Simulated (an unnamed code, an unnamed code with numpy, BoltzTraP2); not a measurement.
# Band extrema and thermoelectric coefficients of Ca2TeSe (invented, CuAu-ordered zincblende type), part 3 of 3

How do electrons and holes move in Ca2TeSe (invented, CuAu-ordered zincblende type)? Find the band edges, their curvature and the transport coefficients against doping.

unnamed code; DFT PBEsol, scalar-relativistic, plane waves, PAW.

So far, gap on the ground-state mesh (eV): step 2 (a first look on a coarse mesh) 2.69; step 3 (rough relaxation) 2.37; step 4 (relaxation) 2.37; step 5 (tighter thresholds) 2.41. The relaxed cell has a = 4.811, c = 6.632 Å (conventional setting).

## Step 7: Effective masses

Central differences along 13 directions give the curvature at each extremum. Two step lengths are used, which the caption names.

Input file input.yaml:

```yaml
crystal:
  lattice:
    - [4.8106265429, 0.0, 0.0]
    - [0.0, 4.8106265429, 0.0]
    - [0.0, 0.0, 6.6318243935]
  atoms:
    - { symbol: Se, position: [0.0, 0.0, 0.0] }
    - { symbol: Te, position: [0.5, 0.5, 0.5] }
    - { symbol: Ca, position: [0.0, 0.5, 0.2263429751] }
    - { symbol: Ca, position: [0.5, 0.0, 0.7736570249] }
kpoints:
  mp_grid: { grid: [6, 6, 4] }
hamiltonian:
  xc: pbesol
scf:
  occupations: { method: gaussian, width: 0.01 }
  n_extra_bands: 10
output:
  eigenvalues: true
  eigenstates:
    kpoints:
      - [0.0, 0.0, 0.0]
      - [0.00612508, 0.0, 0.0]
      - [0.0, 0.00612508, 0.0]
      - [0.0, 0.0, 0.008443901]
      - [0.004331086, 0.004331086, 0.0]
      - [0.004331086, -0.004331086, 0.0]
      - [0.004331086, 0.0, 0.00597074]
      - [0.004331086, 0.0, -0.00597074]
      [... 204 more points cut here ...]
checkpoint:
  read: start.run
  write: ck
  compress: false
  write_wavefunctions: false
  write_every: 100000
```

Launch:

```
> dft run input.yaml --threads 2 --pin off --max-ram 5120MiB --backend cpu --events-out ev --progress --plain --runs-dir out
```

Numbers of over 12 decimals in the logs are rounded to 6 here.

What it wrote:

```text
[...]
Crystal: 4 atoms, lattice volume = 153.475 Å³
Basis set: ecut = 420 eV, 2963 PW (Γ)
Bands: 36, of which v1, the nominal top of the filled ones, is band 26 counted from 1 (25 counted from 0)
Symmetry: 8 space group operations
[...]
k-points: 30 of 144 (time reversal used)
[...]
SCF iter   3: F=-15919.293486 eV  HF=-15919.293486 eV  |F-HF|=5.09e-11  |Δ(HF+E_count)|=  1.09e-11  Δρ=2.80e-7  dr2=1.25e-10  ethr=1.00e-12  ⟨swp⟩=1.0  Hψ=2301  notcnv=0
SCF 1 converged in 3 iterations: F = -15919.293486 eV  dr2 = 1.25e-10
[...]
SCF converged after 3 iterations
Free energy (F): -15919.293486 eV
[...]
Internal energy: -15919.293486 eV  (E = F + TS)
E sigma→0 (E₀):  -15919.293486 eV
Fermi energy:    4.790580 eV
[...]
--- Band table (eV; the first three rows and the last of 30) ---
  k-point 0: bands = [... 22 lower, 2.7781, 3.1766, 3.4807, 3.4807, 5.9956, 6.7323, 7.7283, 8.1428, ... 6 higher]
  k-point 1: bands = [... 22 lower, 2.7756, 2.8278, 3.4722, 3.4722, 6.5022, 7.0903, 8.0687, 8.1203, ... 6 higher]
  k-point 2: bands = [... 22 lower, 2.7730, 2.7730, 3.4638, 3.4638, 7.1073, 7.3297, 8.3526, 8.3550, ... 6 higher]
  k-point 29: bands = [... 22 lower, 2.6535, 2.6535, 3.0076, 3.1245, 6.5661, 6.8890, 7.7983, 7.7983, ... 6 higher]
```

Run time: 56 s. Hardware: 2 threads of Arm Neoverse V2, shared host; peak memory 0.76 GiB; 1.9 min of CPU time.

This step gave:

- gap: 2.410 eV
- least direct gap at the extrema: 2.515 eV

Principal masses from central differences at 0.008 and 0.03 1/Å; none where several bands meet, where no mass tensor could be fitted or where the gap at the point is too small for a parabola. Band extrema:

```tsv
band	point	k1	k2	k3	valleys in the zone	degeneracy	E - E_VBM (eV)	direct gap there (eV)	m1 (m_e)	m2 (m_e)	m3 (m_e)	DOS mass of one valley (m_e)	conductivity mass (m_e)	non-parabolicity (1/eV)
conduction	Γ	0	0	0	1	1	2.41	2.515	0.32	0.476	0.476	0.417	0.409	-
conduction	M	-0.5	-0.5	0	1	1	2.654	3	1.06	1.34	1.34	1.24	1.23	-
valence	X	0	-0.5	0	2	1	0	3.706	0.981	6.13	11.9	4.16	2.37	-
valence	M	-0.5	-0.5	0	1	1	-0.3455	3	1.74	1.74	2.92	2.07	2.01	-
```

Cartesian directions of the cell. Directional masses, by row:

```tsv
band	point	branch from the edge	offset from the edge (eV)	m along 100 (m_e)	m along 010 (m_e)	m along 001 (m_e)	m along 110 (m_e)	m along 101 (m_e)	m along 011 (m_e)	m along 111 (m_e)
conduction	Γ	1	0	0.475	0.475	0.32	0.475	0.383	0.383	0.41
conduction	M	1	0	1.34	1.34	1.06	1.35	1.18	1.18	1.23
valence	X	1	0	0.983	6.16	12.1	1.69	1.81	8.15	2.37
valence	M	1	0	1.71	1.71	2.8	1.73	2.2	2.2	2.03
valence	M	2	0.058	-	-	0.872	-	2.17	2.17	3.19
valence	M	3	0.058	2.5	2.5	0.872	4.08	1.33	1.33	1.84
```

Band alignment, in eV, zero at the valence-band maximum:

```tsv
	energy (eV)
conduction Γ	2.41
conduction M	2.65
valence X	0.00
valence M	-0.35
valence M	-0.40
valence M	-0.40
```

The refined gap is 2.410 eV, within a few meV of the value on the ground-state mesh. Spin–orbit coupling is left out, and with these heavy atoms it can move the edges and change the masses.

## Step 8: Boltzmann transport at constant relaxation time

Boltzmann transport with one relaxation time: doping only moves the chemical potential, and τ drops out of the Seebeck and Hall coefficients.

This step: DFT PBEsol, scalar-relativistic, plane waves, PAW (unnamed code with numpy post-processing).

Numbers from this step:

- hole density-of-states mass at 300 K: 7.54 m_e, all valleys
- electron density-of-states mass at 300 K: 0.435 m_e, all valleys; rough where light
- gap used: 2.410 eV

Rigid bands, constant relaxation time; rows that the mesh does not resolve are left out; y agrees with x. Transport, by row, the first 40 of 48 rows:

```tsv
T (K)	doping (cm^-3, + holes)	mu - E_VBM (eV)	S x (uV/K)	S z (uV/K)	sigma/tau x (1/(Ω m s))	sigma/tau z (1/(Ω m s))	kappa_e/tau x (W/(m K s))	kappa_e/tau z (W/(m K s))	S² sigma/tau x (W/(m K² s))	S² sigma/tau z (W/(m K² s))	R_H, B along z (cm³/C)	Lorenz number (1e-8 V²/K²)	conductivity mass (m_e)	minority/majority carriers	mean S with tau ~ 1/DOS (uV/K)
300	-1.00e21	2.817	-39.4	-40.1	2.35e19	4.24e19	1.70e14	3.10e14	3.64e10	6.81e10	-0.00573	2.42	0.946	2.50e-48	-7.8
300	-3.00e20	2.679	-54	-54.6	9.54e18	1.74e19	7.32e13	1.31e14	2.78e10	5.17e10	-0.0212	2.54	0.696	1.70e-45	22.8
300	-1.00e20	2.568	-64.3	-69.2	4.17e18	7.18e18	2.96e13	5.12e13	1.73e10	3.44e10	-0.0631	2.37	0.545	3.80e-43	-23.2
300	-3.00e19	2.48	-120.5	-125.6	1.45e18	2.35e18	8.98e12	1.50e13	2.10e10	3.71e10	-0.209	2.09	0.483	3.80e-41	-77.1
300	-1.00e19	2.43	-195.6	-200.6	5.10e17	8.09e17	2.94e12	4.82e12	1.95e10	3.26e10	-0.628	1.95	0.462	7.80e-40	-146.9
300	-3.00e18	2.391	-291.2	-296.1	1.56e17	2.46e17	8.67e11	1.42e12	1.33e10	2.15e10	-2.09	1.88	0.454	1.20e-38	-239.7
300	-1.00e18	2.36	-383.4	-388.3	5.25e16	8.22e16	2.87e11	4.69e11	7.71e9	1.24e10	-6.28	1.86	0.452	1.20e-37	-331
300	-1.00e17	2.3	-580.7	-585.5	5.26e15	8.24e15	2.87e10	4.68e10	1.77e9	2.82e9	-62.8	1.85	0.451	1.20e-35	-527.8
300	1.00e17	0.2212	946.2	894.4	1.75e15	7.63e13	7.76e9	3.34e8	1.56e9	61000000	19.6	1.48	2.37	1.20e-35	910.6
300	1.00e18	0.1617	747.7	696	1.75e16	7.63e14	7.76e10	3.34e9	9.77e9	3.70e8	1.96	1.48	2.37	1.20e-37	712.2
300	3.00e18	0.1332	653.1	601.4	5.24e16	2.29e15	2.33e11	1.00e10	2.24e10	8.27e8	0.654	1.48	2.37	1.30e-38	617.5
300	1.00e19	0.102	549.4	497.8	1.75e17	7.60e15	7.76e11	3.34e10	5.28e10	1.88e9	0.196	1.48	2.37	1.20e-39	514
300	3.00e19	0.0732	454.9	403.5	5.24e17	2.26e16	2.33e12	1.00e11	1.08e11	3.68e9	0.0651	1.48	2.37	1.30e-40	419.8
300	1.00e20	0.0409	351.6	301.3	1.75e18	7.33e16	7.79e12	3.36e11	2.16e11	6.66e9	0.0193	1.49	2.37	1.10e-41	317.8
300	3.00e20	0.0092	258.2	211.2	5.22e18	2.04e17	2.35e13	1.02e12	3.48e11	9.10e9	0.00623	1.5	2.38	1.10e-42	227.5
300	1.00e21	-0.0336	158.4	125.9	1.71e19	5.46e17	7.98e13	3.48e12	4.30e11	8.65e9	0.00166	1.56	2.43	6.40e-44	135.8
600	-1.00e21	2.802	-77	-78.7	2.28e19	4.15e19	3.27e14	5.97e14	1.35e11	2.57e11	-0.00547	2.39	0.971	4.20e-24	-6
600	-3.00e20	2.651	-105.2	-107.6	9.01e18	1.62e19	1.38e14	2.46e14	9.97e10	1.88e11	-0.0215	2.54	0.74	2.50e-22	-0.2
600	-1.00e20	2.539	-138.7	-144.8	3.74e18	6.51e18	5.50e13	9.58e13	7.21e10	1.37e11	-0.0652	2.45	0.604	6.70e-21	-56
600	-3.00e19	2.442	-210.3	-217.8	1.27e18	2.14e18	1.68e13	2.90e13	5.62e10	1.01e11	-0.216	2.23	0.543	1.40e-19	-138.3
600	-1.00e19	2.373	-294.5	-302.2	4.41e17	7.32e17	5.57e12	9.59e12	3.82e10	6.68e10	-0.647	2.14	0.524	1.70e-18	-224.4
600	-3.00e18	2.306	-394.4	-402.2	1.34e17	2.22e17	1.66e12	2.86e12	2.09e10	3.59e10	-2.15	2.11	0.517	2.00e-17	-324.7
600	-1.00e18	2.248	-488	-495.7	4.50e16	7.41e16	5.54e11	9.53e11	1.07e10	1.82e10	-6.46	2.09	0.515	1.90e-16	-418.3
600	-1.00e17	2.128	-685.9	-693.7	4.50e15	7.42e15	5.54e10	9.52e10	2.12e9	3.57e9	-64.6	2.09	0.515	1.90e-14	-616.3
600	1.00e17	0.4942	997.8	1046	1.51e15	5.88e13	8.93e9	1.29e9	1.51e9	64400000	15.6	1.03	2.74	1.90e-14	985.2
600	1.00e18	0.3751	799.4	848.1	1.51e16	5.88e14	8.93e10	1.29e10	9.67e9	4.23e8	1.56	1.03	2.74	1.90e-16	786.8
600	3.00e18	0.3183	704.7	753.4	4.54e16	1.76e15	2.68e11	3.87e10	2.25e10	1.00e9	0.52	1.03	2.74	2.10e-17	692.2
600	1.00e19	0.256	600.9	649.9	1.51e17	5.88e15	8.93e11	1.29e11	5.46e10	2.48e9	0.156	1.03	2.74	1.90e-18	588.4
600	3.00e19	0.1989	506.2	555.7	4.54e17	1.76e16	2.68e12	3.87e11	1.16e11	5.43e9	0.0519	1.04	2.74	2.10e-19	493.9
600	1.00e20	0.1357	402.4	453.8	1.51e18	5.84e16	8.93e12	1.29e12	2.44e11	1.20e10	0.0155	1.04	2.75	1.80e-20	390.4
600	3.00e20	0.0762	307.4	364.4	4.48e18	1.73e17	2.68e13	3.90e12	4.24e11	2.29e10	0.00506	1.05	2.77	1.90e-21	296.7
600	1.00e21	0.0044	202.5	278.5	1.45e19	5.59e17	8.89e13	1.33e13	5.93e11	4.34e10	0.00142	1.08	2.86	1.40e-22	195.7
900	-1.00e21	2.777	-111.3	-111.7	2.19e19	3.99e19	4.62e14	8.14e14	2.71e11	4.98e11	-0.00516	2.31	1.01	6.90e-16	-12.3
900	-3.00e20	2.611	-155.1	-158	8.29e18	1.49e19	1.86e14	3.28e14	2.00e11	3.72e11	-0.0212	2.47	0.805	1.90e-14	-34.3
900	-1.00e20	2.489	-208.6	-214.3	3.24e18	5.70e18	7.27e13	1.27e14	1.41e11	2.62e11	-0.0666	2.48	0.693	2.80e-13	-99.8
900	-3.00e19	2.375	-291.1	-298.1	1.06e18	1.83e18	2.30e13	4.00e13	8.99e10	1.63e11	-0.224	2.42	0.641	4.10e-12	-190.5
900	-1.00e19	2.283	-378.7	-386.2	3.64e17	6.25e17	7.79e12	1.35e13	5.22e10	9.32e10	-0.672	2.39	0.625	4.00e-11	-280.8
900	-3.00e18	2.187	-479.9	-487.5	1.10e17	1.89e17	2.35e12	4.07e12	2.54e10	4.49e10	-2.24	2.38	0.619	4.60e-10	-382.9
900	-1.00e18	2.101	-573.8	-581.5	3.69e16	6.31e16	7.83e11	1.36e12	1.22e10	2.13e10	-6.72	2.37	0.617	4.20e-9	-477.1
900	-1.00e17	1.922	-771.9	-779.6	3.70e15	6.32e15	7.84e10	1.36e11	2.20e9	3.84e9	-67.2	2.37	0.617	4.20e-7	-675.3
```

Mean of the diagonal. Table of Seebeck coefficient by p-type doping:

```tsv
p-type doping (cm^-3)	300 K (μV/K)	600 K (μV/K)	900 K (μV/K)
1.0e17	929	1014	1069
1.0e18	730	816	870
3.0e18	636	721	776
1.0e19	532	617	672
3.0e19	438	523	577
1.0e20	335	420	474
3.0e20	242	326	379
1.0e21	148	228	277
```

The density of states has structure finer than the step of the table below, so its rows give means over 0.1 eV, whole bins alone (the curve runs from -1.5 to 3.9 eV). Peaks (eV: height): -0.82: 9.57, -0.36: 20.2, -0.12: 8.55.

The density of states by energy, zero at the valence-band maximum; means over each step:

energy (eV), density of states (states/eV/cell) and a bar:
```
     -1.4        7.2 #############
     -1.3        5.9 ###########
     -1.2        3.2 ######
     -1.1        4.1 #######
     -1.0        4.9 #########
     -0.9        6.1 ###########
     -0.8        7.1 #############
     -0.7        4.1 #######
     -0.6        7.4 #############
     -0.5       10.3 ###################
     -0.4       16.7 ##############################
     -0.3        7.4 #############
     -0.2        5.5 ##########
     -0.1        6.6 ############
      0.0        1.7 ###
      0.1        0.0 
      0.2        0.0 
      0.3        0.0 
      0.4        0.0 
      0.5        0.0 
      0.6        0.0 
      0.7        0.0 
      0.8        0.0 
      0.9        0.0 
      1.0        0.0 
      1.1        0.0 
      1.2        0.0 
      1.3        0.0 
      1.4        0.0 
      1.5        0.0 
      1.6        0.0 
      1.7        0.0 
      1.8        0.0 
      1.9        0.0 
      2.0        0.0 
      2.1        0.0 
      2.2        0.0 
      2.3        0.0 
      2.4        0.0 
      2.5        0.1 
      2.6        0.2 
      2.7        0.6 #
      2.8        1.0 ##
      2.9        1.6 ###
      3.0        2.2 ####
      3.1        2.3 ####
      3.2        2.5 ####
      3.3        2.7 #####
      3.4        2.7 #####
      3.5        2.7 #####
      3.6        2.7 #####
      3.7        2.6 #####
      3.8        2.6 #####
```

Settings: bands on 12×12×10 points, 1096 star functions (5 a point), sums on 72×72×55; no shift of the gap.

The thermal density-of-states mass of electrons, 0.43 mₑ, agrees with 0.42 mₑ from the curvature and the valley count.

## Step 9: BoltzTraP2

BoltzTraP2 reads the same dense bands, as an independent check.

This step: DFT PBEsol, scalar-relativistic, plane waves, PAW; rigid bands, constant relaxation time (BoltzTraP2 26.3.1).

Launch:

```
> btp2 -vv -n 2 interpolate -m 5 -e -0.11 -E 0.11 boltztrap.boltztrap
> btp2 -vv -n 2 integrate interpolation.bt2 300:801:250
```

What it wrote:

```text
[... loader messages cut ...]
INFO    │ successfully loaded a VASP calculation
INFO    │ Fermi energy: 0.176051
INFO    │ Number of independent second-order linear response tensors: 2
INFO    │ Nvalence (before BANDANA) = 52.0
INFO    │ BANDANA output
INFO    │ 20 0.064431 0.084190 True
INFO    │ 21 0.067089 0.102094 True
INFO    │ 22 0.088797 0.113739 True
INFO    │ 23 0.097515 0.118924 True
INFO    │ 24 0.105821 0.127912 True
INFO    │ 25 0.114825 0.131766 True
INFO    │ 26 0.220334 0.284676 True
INFO    │ 27 0.240849 0.290518 True
INFO    │ 28 0.284008 0.306954 True
INFO    │ 29 0.284682 0.307947 True
INFO    │ Nvalence (after BANDANA chops off low and high lying bands) = 12.0
INFO    │ there are 168 irreducible k points in the input
INFO    │ 840 irreducible k points have been requested
INFO    │ 16 unique rotations
INFO    │ 13440 total k points in the sphere
INFO    │ 1034 irreducible k points have been generated
INFO    │ the interpolation took 0.0903 s
INFO    │ about to save the results to <dir>
INFO    │ saving the results took 0.0453 s
INFO    │ successfully loaded a BT2 calculation
INFO    │ Fermi energy: 0.176051
INFO    │ sucessfully loaded interpolation.bt2
INFO    │ rebuilding the bands took 0.203 s
INFO    │ computing the DOS took 0.136 s
INFO    │ smoothing the DOS took 0.000565 s
INFO    │ Temperatures: [300. 550. 800.]
INFO    │ Fermi level from DFT: 0.176051
INFO    │ Refined Fermi level: 0.175956
INFO    │ Intrinsic chemical potential for each T: [0.17595639 0.17595639 0.17595639]
INFO    │ Chemical potentials: [0.08798543 0.08845967 0.0889339  0.08940814 0.08988238 0.09035661
INFO    │  ...
INFO    │ computing the FD moments took 0.0945 s
INFO    │ trace output file: interpolation.trace
INFO    │ conductivity/seebeck output file: interpolation.condtens
INFO    │ Hall coefficient output file: interpolation.halltens
INFO    │ JSON output file: interpolation.btj
```

The job ended after 3.3 s (2 threads; peak memory 0.76 GiB).

Resolved: 1.6 or more steps of the interpolation mesh to the thermal or Fermi wavevector, and some 400 points in the thermal shell; interpolated between the rows of .condtens and .halltens to the stated doping; y agrees with x. Transport, by row:

```tsv
T (K)	doping (cm^-3, + holes)	mu - E_VBM (eV)	S x (uV/K)	S z (uV/K)	sigma/tau x (1/(Ω m s))	sigma/tau z (1/(Ω m s))	kappa_e/tau x (W/(m K s))	kappa_e/tau z (W/(m K s))	R_H xyz, B along z (cm³/C)	resolved by the mesh
300	-1.00e21	2.817	-39.6	-43.5	2.34e19	4.24e19	1.70e14	3.06e14	-0.00572	yes
300	-3.00e20	2.678	-51.5	-59.2	9.69e18	1.74e19	7.26e13	1.29e14	-0.021	no
300	-1.00e20	2.568	-64.3	-75.5	4.12e18	7.08e18	3.02e13	5.06e13	-0.0638	no
300	-3.00e19	2.48	-119.7	-122.8	1.48e18	2.41e18	9.00e12	1.47e13	-0.206	no
300	-1.00e19	2.432	-197.3	-203.6	5.26e17	8.30e17	2.90e12	4.61e12	-0.607	no
300	-1.00e18	2.362	-385.7	-399.3	5.36e16	8.09e16	2.91e11	4.19e11	-6.13	no
300	1.00e18	0.1618	747.6	694.5	1.75e16	7.70e14	7.78e10	3.34e9	1.97	yes
300	1.00e19	0.1021	549.2	496.5	1.75e17	7.67e15	7.79e11	3.39e10	0.197	yes
300	3.00e19	0.0733	454.7	402.4	5.24e17	2.28e16	2.34e12	1.02e11	0.0653	yes
300	1.00e20	0.041	351.5	300.4	1.75e18	7.39e16	7.81e12	3.42e11	0.0194	yes
300	3.00e20	0.0092	258.1	210.7	5.23e18	2.05e17	2.36e13	1.03e12	0.00625	yes
300	1.00e21	-0.0337	158.4	126.4	1.71e19	5.48e17	7.98e13	3.51e12	0.00165	yes
550	-1.00e21	2.805	-70.9	-72.8	2.29e19	4.16e19	3.02e14	5.52e14	-0.00552	yes
550	-3.00e20	2.657	-96.4	-98.8	9.15e18	1.65e19	1.28e14	2.28e14	-0.0214	yes
550	-1.00e20	2.545	-126.4	-133.5	3.83e18	6.62e18	5.15e13	8.90e13	-0.0648	no
550	-3.00e19	2.451	-195.4	-203	1.32e18	2.19e18	1.55e13	2.68e13	-0.213	yes
550	-1.00e19	2.386	-279.4	-287.6	4.60e17	7.52e17	5.11e12	8.69e12	-0.633	yes
550	-1.00e18	2.27	-472.8	-481.9	4.70e16	7.60e16	5.06e11	8.50e11	-6.32	yes
550	1.00e18	0.3382	794	819.1	1.56e16	5.85e14	8.89e10	1.03e10	1.6	yes
550	1.00e19	0.2289	595.6	622.1	1.56e17	5.86e15	8.92e11	1.06e11	0.159	yes
550	3.00e19	0.1766	501	528.1	4.67e17	1.75e16	2.68e12	3.19e11	0.053	yes
550	1.00e20	0.1186	397.1	426.3	1.55e18	5.80e16	8.93e12	1.07e12	0.0158	yes
550	3.00e20	0.0637	302.3	337	4.62e18	1.70e17	2.68e13	3.23e12	0.00515	yes
550	1.00e21	-0.0031	197.7	252.1	1.50e19	5.40e17	8.90e13	1.11e13	0.00143	yes
800	-1.00e21	2.786	-100.2	-101.1	2.22e19	4.04e19	4.21e14	7.51e14	-0.00526	yes
800	-3.00e20	2.626	-138.7	-141.7	8.55e18	1.54e19	1.72e14	3.04e14	-0.0213	yes
800	-1.00e20	2.507	-186.2	-192.7	3.41e18	5.96e18	6.78e13	1.18e14	-0.0662	yes
800	-3.00e19	2.401	-265.1	-273.1	1.13e18	1.93e18	2.14e13	3.70e13	-0.221	yes
800	-1.00e19	2.317	-351.7	-360.2	3.91e17	6.61e17	7.19e12	1.24e13	-0.66	yes
800	-1.00e18	2.154	-546.3	-555.2	3.98e16	6.69e16	7.19e11	1.24e12	-6.6	yes
800	1.00e18	0.527	815.4	937	1.34e16	6.95e14	8.89e10	2.07e10	1.52	yes
800	1.00e19	0.3682	617	739.2	1.34e17	6.96e15	8.92e11	2.09e11	0.152	yes
800	3.00e19	0.2922	522.3	644.9	4.00e17	2.09e16	2.68e12	6.27e11	0.0506	yes
800	1.00e20	0.2083	418.3	542.4	1.33e18	6.97e16	8.93e12	2.09e12	0.0151	yes
800	3.00e20	0.13	323.2	451	3.95e18	2.10e17	2.68e13	6.25e12	0.00498	yes
800	1.00e21	0.0381	217.8	357.9	1.27e19	7.15e17	8.93e13	2.07e13	0.00144	yes
```

Where its mesh resolves the carriers it lies within 2 µV/K of the own sums, in the mean over directions.

## Step 10: Transport again, with the gap or the interpolation changed

Another number of star functions tests whether the interpolation has settled.

This step: DFT PBEsol, scalar-relativistic, plane waves, PAW (unnamed code with numpy post-processing).

This step gave:

```yaml
electron_density_of_states_mass_at_300_k: 0.438 m_e, all valleys; rough where light
```

Mean of the diagonal. The Seebeck coefficient by n-type doping:

```tsv
n-type doping (cm^-3)	300 K (μV/K)	600 K (μV/K)	900 K (μV/K)
1.0e17	-582	-688	-774
1.0e18	-385	-490	-576
3.0e18	-293	-397	-482
1.0e19	-197	-297	-381
3.0e19	-122	-212	-293
1.0e20	-66.2	-141	-210
3.0e20	-54	-106	-156
1.0e21	-39.6	-77.6	-112
```

Mean of the diagonal. Table of Seebeck coefficient by p-type doping:

```tsv
p-type doping (cm^-3)	300 K (μV/K)	600 K (μV/K)	900 K (μV/K)
1.0e17	929	1014	1069
1.0e18	730	816	870
3.0e18	636	721	776
1.0e19	532	617	672
3.0e19	438	523	577
1.0e20	335	420	474
3.0e20	242	327	380
1.0e21	148	228	277
```

Settings: bands on 12×12×10 points, 467 star functions (2 a point), sums on 55×55×40; no shift of the gap.

For p-type 1e18 cm⁻³ at 900 K the Seebeck coefficient goes from 870 to 870 µV/K.

## Step 11: Results

* gap: 2.410 eV, indirect
* valence-band maximum: X
* conduction-band minimum: Γ
* electron masses (mₑ): 0.32, 0.476, 0.476
* hole masses (mₑ): 0.981, 6.13, 11.9
* hole valleys: 2
* Seebeck coefficient at 300 K, n-type 1e19 cm⁻³ (x, y, z): -196, -196, -201 µV/K
* Seebeck coefficient at 300 K, p-type 1e19 cm⁻³ (x, y, z): 549, 549, 498 µV/K

What this shows: Ca2TeSe (invented, CuAu-ordered zincblende type) has an indirect gap of 2.41 eV at this level, from X to Γ, with conductivity masses of 0.41 mₑ (from the curvature) for electrons and 2.4 mₑ for holes. A second conduction valley lies only 0.244 eV higher and fills at high doping or temperature. At 1e20 cm⁻³ and 300 K the power factor over τ is larger for holes, by a factor of 6.4; equal relaxation times are assumed, which favours heavy bands. BoltzTraP2 and the finer own interpolation differ by 0 µV/K in the median over 7 shared points, 1 at most. Between 1e17 and 1e18 cm⁻³ the Seebeck coefficient of holes falls by 198 µV/K, the (k/e) ln 10 = 198 µV/K a decade of a non-degenerate gas. At 300 K and 1e18 cm⁻³ the holes give a Lorenz number of 1.48e-8 V²/K², against 1.86e-8 for one parabolic band: bands that are flat along one direction or narrow against kT pull it down (1.49e-8 in two dimensions). Semilocal functionals usually give gaps that are too small, and light masses that are too light along with them. Spin–orbit coupling is left out, which can shift and split bands of the heavier elements. The structure was built on a prototype and is not known to exist; its stability against other structures was not tested.

[Launcher and loader lines and one remark on files are left out of these logs.]

[Logs are printed without paths, hosts, clocks, repeated set-up lines and the standing remarks that a program may print on its own settings, such as how far it seeks lower states.]

[Hosts, paths, dates, database ids (printed as entryN), source tags and the programs' standing remarks are cut or masked in the printed files.]
